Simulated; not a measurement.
# What other settings do to the phonons of Be2H3I (built on the sites of a database entry of Sr2H3I), part 2 of 2

Which inputs matter for the phonons of Be2H3I (built on the sites of a database entry of Sr2H3I), and which break the run?

DFT PBEsol, scalar-relativistic, plane waves, PAW.

So far, highest frequency on the path or at a solved wavevector (cm⁻¹): step 3 (phonons on a q mesh) 1602.

The structure was built from a prototype and need not be the compound's stable phase.

**5. Test: a typed displacement of 0.002 Å**

The change under test: a typed displacement of 0.002 Å. A short step drowns in force noise and a long one picks up anharmonic terms. Against the base run the input also has finite displacements, to which this key belongs, in place of linear response, in the unit cell.

Input file input.yaml:

```yaml
crystal:
  lattice:
    - [3.4536400321, 3.372e-06, 0.0]
    - [-1.7268229363, 2.9909383173, 0.0]
    - [0.0, 0.0, 5.6431505783]
  atoms:
    - { symbol: Be, position: [0.6666666667, 0.3333333333, 0.6240659027] }
    - { symbol: Be, position: [0.3333333333, 0.6666666667, 0.3759340973] }
    - { symbol: H, position: [0.0, 0.0, 0.5] }
    - { symbol: H, position: [0.6666666667, 0.3333333333, 0.3657961977] }
    - { symbol: H, position: [0.3333333333, 0.6666666667, 0.6342038023] }
    - { symbol: I, position: [0.0, 0.0, 0.0] }
kpoints:
  mp_grid: { grid: [12, 12, 6] }
hamiltonian:
  xc: pbesol
scf:
  occupations: { method: methfessel_paxton, width: 0.15 }
output:
  eigenvalues: true
phonons:
  method: fd
  supercell: [1, 1, 1]
  amplitude: 0.002
```

Run with:

```console
dft run input.yaml --threads 4 --pin off --max-ram 7168MiB --backend cpu --events-out ev --progress --plain --runs-dir out
```

Numbers of over 12 decimals in the logs are rounded to 6 here.

The program printed:

```text
[...]
Crystal: 6 atoms, lattice volume = 58.292 Å³
Basis set: ecut = 420 eV, 1123 PW (Γ), exchange–correlation on 48×48×80 points (8 copies of the dense FFT grid, shifted against one another)
Bands: 18, of which v1, the nominal top of the filled ones, is band 12 counted from 1 (11 counted from 0)
Symmetry: 12 space group operations
k-points: 100 of 864
[...]
SCF iter   1: F=—  HF=-7656.950553 eV  |F-HF|=—  |Δ(HF+E_count)|=         —  Δρ=6.19e-3  dr2=3.58e-2  ethr=1.77e-3  ⟨swp⟩=6.6  Hψ=10405  notcnv=0
[...]
SCF iter   9: F=-7656.939538 eV  HF=-7656.939538 eV  |F-HF|=4.27e-11  |Δ(HF+E_count)|=  3.36e-10  S|Δr|=    0.00e0  Δρ=1.96e-7  dr2=3.88e-11  ethr=1.00e-12  ⟨swp⟩=7.3  Hψ=9703  notcnv=0
SCF 1 converged in 9 iterations: F = -7656.939538 eV  dr2 = 3.88e-11
[...]
Symmetry: 2 space group operations
k-points: 242 of 864 (time reversal used)
[...]
SCF iter   6: F=-7656.939537 eV  HF=-7656.939537 eV  |F-HF|=0.00e0  |Δ(HF+E_count)|=  9.09e-12  S|Δr|=    0.00e0  Δρ=8.70e-8  dr2=2.85e-12  ethr=1.00e-12  ⟨swp⟩=5.1  Hψ=15919  notcnv=0
SCF 2 converged in 6 iterations: F = -7656.939537 eV  dr2 = 2.85e-12
[...]
SCF iter   6: F=-7656.939538 eV  HF=-7656.939538 eV  |F-HF|=1.82e-12  |Δ(HF+E_count)|=  2.73e-12  S|Δr|=    0.00e0  Δρ=6.14e-8  dr2=1.57e-12  ethr=1.00e-12  ⟨swp⟩=5.0  Hψ=15857  notcnv=0
SCF 3 converged in 6 iterations: F = -7656.939538 eV  dr2 = 1.57e-12
[...]
SCF iter   7: F=-7656.939538 eV  HF=-7656.939538 eV  |F-HF|=7.28e-12  |Δ(HF+E_count)|=  2.73e-12  S|Δr|=    0.00e0  Δρ=2.01e-8  dr2=4.51e-13  ethr=1.00e-12  ⟨swp⟩=5.0  Hψ=15222  notcnv=0
SCF 4 converged in 7 iterations: F = -7656.939538 eV  dr2 = 4.51e-13
[...]
SCF iter   4: F=-7656.939538 eV  HF=-7656.939538 eV  |F-HF|=9.09e-13  |Δ(HF+E_count)|=  4.55e-12  S|Δr|=    0.00e0  Δρ=5.71e-8  dr2=2.28e-12  ethr=1.00e-12  ⟨swp⟩=4.7  Hψ=16892  notcnv=0
SCF 5 converged in 4 iterations: F = -7656.939538 eV  dr2 = 2.28e-12
[...]
SCF iter   7: F=-7656.939532 eV  HF=-7656.939532 eV  |F-HF|=1.82e-12  |Δ(HF+E_count)|=  7.28e-12  S|Δr|=    0.00e0  Δρ=3.18e-8  dr2=1.37e-12  ethr=1.00e-12  ⟨swp⟩=5.0  Hψ=15787  notcnv=0
SCF 6 converged in 7 iterations: F = -7656.939532 eV  dr2 = 1.37e-12
[...]
SCF iter   4: F=-7656.939532 eV  HF=-7656.939532 eV  |F-HF|=3.64e-12  |Δ(HF+E_count)|=  7.28e-12  S|Δr|=    0.00e0  Δρ=4.82e-8  dr2=1.55e-12  ethr=1.00e-12  ⟨swp⟩=4.5  Hψ=16875  notcnv=0
SCF 7 converged in 4 iterations: F = -7656.939532 eV  dr2 = 1.55e-12
SCF converged after 9 iterations
[...]
Free energy (F): -7656.939538 eV
[...]
Internal energy: -7656.940377 eV  (E = F + TS)
E sigma→0 (E₀):  -7656.939748 eV
Entropy (-TS):   0.000839 eV (0.140 meV/atom)
Fermi energy:    8.876573 eV
[...]
--- Forces (eV/Å), atoms counted from 1 ---
  atom   1  Be    -0.00000000     0.00000000     0.00000203
  atom   2  Be     0.00000000    -0.00000000    -0.00000203
  atom   3  H      0.00000000     0.00000000     0.00000000
  atom   4  H      0.00000000     0.00000000    -0.00002236
  atom   5  H     -0.00000000    -0.00000000     0.00002236
  atom   6  I      0.00000000     0.00000000     0.00000000
  max |Σ_I F_I| component: 2.31e-18 eV/Å
--- Band table (eV; the first three rows and the last of 100) ---
  k-point 0: bands = [... 8 lower, 8.0825, 8.2459, 8.2459, 9.6901, 11.3781, 11.3781, 11.9021, 14.5185, ... 2 higher]
  k-point 1: bands = [... 8 lower, 7.4516, 8.2604, 8.2604, 9.7139, 11.4340, 11.4340, 12.1908, 14.2471, ... 2 higher]
  k-point 2: bands = [... 8 lower, 6.0463, 8.2900, 8.2900, 9.7600, 11.5656, 11.5656, 12.5979, 13.7675, ... 2 higher]
  k-point 99: bands = [... 8 lower, 1.8778, 3.2137, 3.2137, 7.4546, 10.4579, 10.4579, 12.1353, 13.6395, ... 2 higher]
--- Phonons: 6 displaced members + reference (amplitude 0.002 Å, Σ member SCF iterations 34) ---
  symmetry images taken by strict's conditions (phonons.symmetry_images: auto; settled by no image being taken that strict refuses)
  ASR residual: 1.807e-3 → 0.000e0 eV/Å²; symmetrization residual: 2.679e-4 eV/Å²
  largest component of a force at the reference: 2.2e-5 eV/Å
  ASR residual per site (eV/Å²): 4.99e-4 4.99e-4 2.19e-4 1.03e-4 1.03e-4 1.81e-3
[...]
```

The job ended after 28 s (4 threads of Arm Neoverse V1, shared host; peak memory 0.6 GiB).

This step gave:

| Item | Value |
| --- | --- |
| sum-rule residual before enforcement | 0.001807 eV/Å² |

Patterns of degenerate modes are one choice out of their space. Modes at Γ, with each element's share of the kinetic energy (negative means imaginary):

```tsv
mode	frequency (cm⁻¹)	symmetry	Be %	H %	I %
1	-1040.4	Eu	15	85	0
2	-1040.4	Eu	15	85	0
3	-339.0	Eg	96	4	0
4	-339.0	Eg	96	4	0
5	-99.7	Eu	73	13	14
6	-99.7	Eu	73	13	14
7	-15.3	A2u	80	7	13
8	0.0	acoustic	12	2	86
9	0.0	acoustic	12	2	86
10	0.0	acoustic	12	2	86
11	477.7	A1g	94	6	0
12	640.0	A2u	0	98	1
13	677.2	Eg	4	96	0
14	677.2	Eg	4	96	0
15	783.0	Eu	0	100	0
16	783.0	Eu	0	100	0
17	1563.9	A2u	7	93	0
18	1569.2	A1g	6	94	0
```

With finite displacements and a typed displacement of 0.002 Å in place of linear response, the modes at Γ move by up to 0.4 cm⁻¹.

**6. Test: response accuracy high**

The change under test: response accuracy high. The key sets when the response loops end. Against the base run the input also has a 2×2×2 q mesh.

Changes to input.yaml since step 5:

```diff
@@ -21,4 +21,11 @@
 phonons:
-  method: fd
-  supercell: [1, 1, 1]
-  amplitude: 0.002
+  method: dfpt
+  qmesh: [2, 2, 2]
+  temperatures: { t_max: 1000, t_step: 50 }
+  qpath:
+    path:
+      - [[0.0, 0.0, 0.0], [0.5, 0.0, 0.0], [0.33333333, 0.33333333, 0.0], [0.0, 0.0, 0.0], [0.0, 0.0, 0.5], [0.5, 0.0, 0.5], [0.33333333, 0.33333333, 0.5], [0.0, 0.0, 0.5]]
+      - [[0.5, 0.0, 0.5], [0.5, 0.0, 0.0]]
+      - [[0.33333333, 0.33333333, 0.5], [0.33333333, 0.33333333, 0.0]]
+    npoints: 10
+  response_accuracy: high
```

The program printed:

```text
Warning: phonons: the dynamical matrix that this run interpolates holds no multipole term above the dipole-dipole one, and a site of this crystal is no centre of inversion, so its interpolated transverse optical and acoustic branches and sound speeds can stay off near Gamma, and the density of states and the thermodynamics with them. What a run solves at a wave vector of phonons.qpoints, Gamma apart, where the deck admits one, is free of this, and under fd what a larger phonons.supercell samples
Engine: dft, aarch64-unknown-linux-gnu
Pseudopotentials: kind: paw
Pseudopotential: Be, paw, valence charge 2, recommended cutoff 420 eV (normal), Be.paw
Pseudopotential: H, paw, valence charge 1, recommended cutoff 420 eV (normal), H.paw
Pseudopotential: I, paw, valence charge 17, recommended cutoff 420 eV (normal), I.paw
Functional definition: PBEsol
  exchange = pbesol_x
  correlation = pbesol_c
Crystal: 6 atoms, lattice volume = 58.292 Å³
Basis set: ecut = 420 eV, 1123 PW (Γ), exchange–correlation on 48×48×80 points (8 copies of the dense FFT grid, shifted against one another)
Bands: 18, of which v1, the nominal top of the filled ones, is band 12 counted from 1 (11 counted from 0)
Symmetry: 12 space group operations
k-points: 100 of 864
Non-local potential: Be, projectors of the file, l = 0: 2, l = 1: 2, l = 2: 1
Non-local potential: H, projectors of the file, l = 0: 2, l = 1: 1
Non-local potential: I, projectors of the file, l = 0: 2, l = 1: 2, l = 2: 2, l = 3: 2
PAW form: soft (Blöchl's): semilocal exchange-correlation on the pseudo side does not see the compensation charge
PAW frozen core: Be, regenerated for the run's functional, and the local potential with it (the file was generated under x = pbe(κ = 0.804, μ = 0.219515), c = pbe(β = 0.066725))
PAW frozen core: I, regenerated for the run's functional, and the local potential with it (the file was generated under x = pbe(κ = 0.804, μ = 0.219515), c = pbe(β = 0.066725))
PAW one-centre angular grid: Be, 110 points (default); XC on 64 Gauss nodes
PAW one-centre angular grid: H, 110 points (default); XC on 64 Gauss nodes
PAW one-centre angular grid: I, 590 points (default); XC on 64 Gauss nodes
Initial density: superposition of atomic densities (neutral atoms: chi_scale 0, normalization atom), corrected by the library's trained network
Initial wavefunctions: pseudopotential atomic-orbital guess
Functional: x = pbesol(κ = 0.804, μ = 0.123457), c = pbesol(β = 0.046)
SCF iter   1: F=—  HF=-7656.950585 eV  |F-HF|=—  |Δ(HF+E_count)|=         —  Δρ=6.19e-3  dr2=3.58e-2  ethr=1.77e-3  ⟨swp⟩=6.6  Hψ=10405  notcnv=0
preconditioner: auto → Kerker (q_TF=auto, 2.353 Å⁻¹)  [metal: Δε(μ)=0.072 eV  Ē_g=10.128 eV  σ=0.150 eV  W_gap=0.38  n_scr=10 (ndim 8)  ℏωp=18.2 eV  f_vac=0.000  D(μ)=0.95/eV (n_scr^D=2)]
SCF iter   2: F=—  HF=-7656.942805 eV  |F-HF|=—  |Δ(HF+E_count)|=   7.78e-3  S|Δr|=    0.00e0  Δρ=3.13e-3  dr2=1.15e-2  ethr=1.49e-4  ⟨swp⟩=1.0  Hψ=2600  notcnv=0
SCF iter   3: F=—  HF=-7656.939776 eV  |F-HF|=—  |Δ(HF+E_count)|=   3.03e-3  S|Δr|=    0.00e0  Δρ=7.48e-4  dr2=9.20e-4  ethr=4.78e-5  ⟨swp⟩=2.1  Hψ=1949  notcnv=0
SCF iter   4: F=—  HF=-7656.939580 eV  |F-HF|=—  |Δ(HF+E_count)|=   1.96e-4  S|Δr|=    0.00e0  Δρ=3.07e-4  dr2=1.66e-4  ethr=3.83e-6  ⟨swp⟩=2.4  Hψ=2226  notcnv=0
SCF iter   5: F=—  HF=-7656.939541 eV  |F-HF|=—  |Δ(HF+E_count)|=   3.90e-5  S|Δr|=    0.00e0  Δρ=9.53e-5  dr2=7.69e-6  ethr=6.91e-7  ⟨swp⟩=2.0  Hψ=2027  notcnv=0
SCF iter   6: F=—  HF=-7656.939538 eV  |F-HF|=—  |Δ(HF+E_count)|=   2.51e-6  S|Δr|=    0.00e0  Δρ=1.76e-5  dr2=2.52e-7  ethr=3.20e-8  ⟨swp⟩=3.0  Hψ=2786  notcnv=0
SCF iter   7: F=—  HF=-7656.939538 eV  |F-HF|=—  |Δ(HF+E_count)|=   1.14e-7  S|Δr|=    0.00e0  Δρ=3.39e-6  dr2=9.27e-9  ethr=1.05e-9  ⟨swp⟩=2.0  Hψ=2360  notcnv=0
SCF iter   8: F=—  HF=-7656.939538 eV  |F-HF|=—  |Δ(HF+E_count)|=  5.73e-10  S|Δr|=    0.00e0  Δρ=1.06e-6  dr2=1.04e-9  ethr=3.86e-11  ⟨swp⟩=2.2  Hψ=2384  notcnv=0
SCF iter   9: F=—  HF=-7656.939538 eV  |F-HF|=—  |Δ(HF+E_count)|=  3.44e-10  S|Δr|=    0.00e0  Δρ=1.89e-7  dr2=3.61e-11  ethr=4.33e-12  ⟨swp⟩=3.0  Hψ=3094  notcnv=0
SCF iter  10: F=-7656.939538 eV  HF=-7656.939538 eV  |F-HF|=3.64e-12  |Δ(HF+E_count)|=  1.46e-11  S|Δr|=    0.00e0  Δρ=2.14e-8  dr2=2.94e-13  ethr=1.00e-12  ⟨swp⟩=10.1  Hψ=9486  notcnv=0
SCF 1 converged in 10 iterations: F = -7656.939538 eV  dr2 = 2.94e-13
[...]
eigensolver tolerance schedule: the retry pair's looser diagonalisation over-reported the residual by 744073.06 of it (diagonalisation noise at an unbounded share of the residual, at the tolerance the schedule requests for it); recorded, not acted on — ethr = c·dr2/N_el stays at c = 1.0e-1
[...]
SCF 2 converged in 4 iterations: F = -7656.939538 eV  dr2 = 6.23e-12
phonons: the bands overlap, so this run is a metal and interpolates without the dipole-dipole term. If the crystal is really an insulator or semiconductor, its LO-TO splitting is missing
NSCF: frozen V_eff on 100 k-points
NSCF: frozen V_eff on 436 k-points
DFPT response loops at q = (0, 0, 0) (fractional): preconditioner auto → Kerker (q_TF=auto, 2.353 Å⁻¹) (partly filled bands, converged f_vac=0.000); β = 1.00, the filter's whole step (`scf.mixing.beta` (0.50) is not read by the response loops under this deck's `scf.mixing.preconditioner`; to damp them name `kerker` or `kerker_dos`, under which they read `scf.mixing.beta`, and type it under 1.00, their step now; both keys bind the ground state too); Broyden in place of MSR1
```

It took 50 s on 4 threads; peak memory 1.1 GiB.

The run was cut off at the time limit after its SCF cycle had converged; no result of it is taken.

The program's message: “Warning: rende”

**7. Outcome**

```yaml
highest_optical_mode_at_the_zone_centre_no_lo_to_term_base: 1569 cm⁻¹
lowest_optical_zone_centre_mode_base: -1040 cm⁻¹
highest_optical_mode_at_the_zone_centre_no_lo_to_term_a_typed_displacement_of_0p002_a: 1569 cm⁻¹
lowest_optical_zone_centre_mode_a_typed_displacement_of_0p002_a: -1040 cm⁻¹
```

**Reading.** With finite displacements in a 5×5×5 supercell the run was refused at the start: a supercell that doesn't divide the k mesh. With finite displacements and a typed displacement of 0.002 Å in place of linear response, the modes at Γ move by up to 0.4 cm⁻¹. With response accuracy high the run was stopped at its time limit after 50 s, which says nothing on the setting. The base run itself has imaginary modes: it ran to its end, but the structure is not a minimum. With no gap, or one that is small against the smearing, the frequencies hang on the k mesh and the smearing, most of all near Kohn anomalies. Spin-orbit coupling is left out, which can matter for the heavy elements here. The starting cell was built on a prototype and not taken from a measurement, so the phase need not exist. These are harmonic frequencies at zero temperature: anharmonic shifts, linewidths and thermal expansion are left out.

[Logs are printed without paths, hosts, clocks, repeated set-up lines and the standing remarks that a program may print on its own settings, such as how far it seeks lower states.]

[Hosts, paths, dates, database ids (printed as entryN), source tags and the programs' standing remarks are cut or masked in the printed files.]
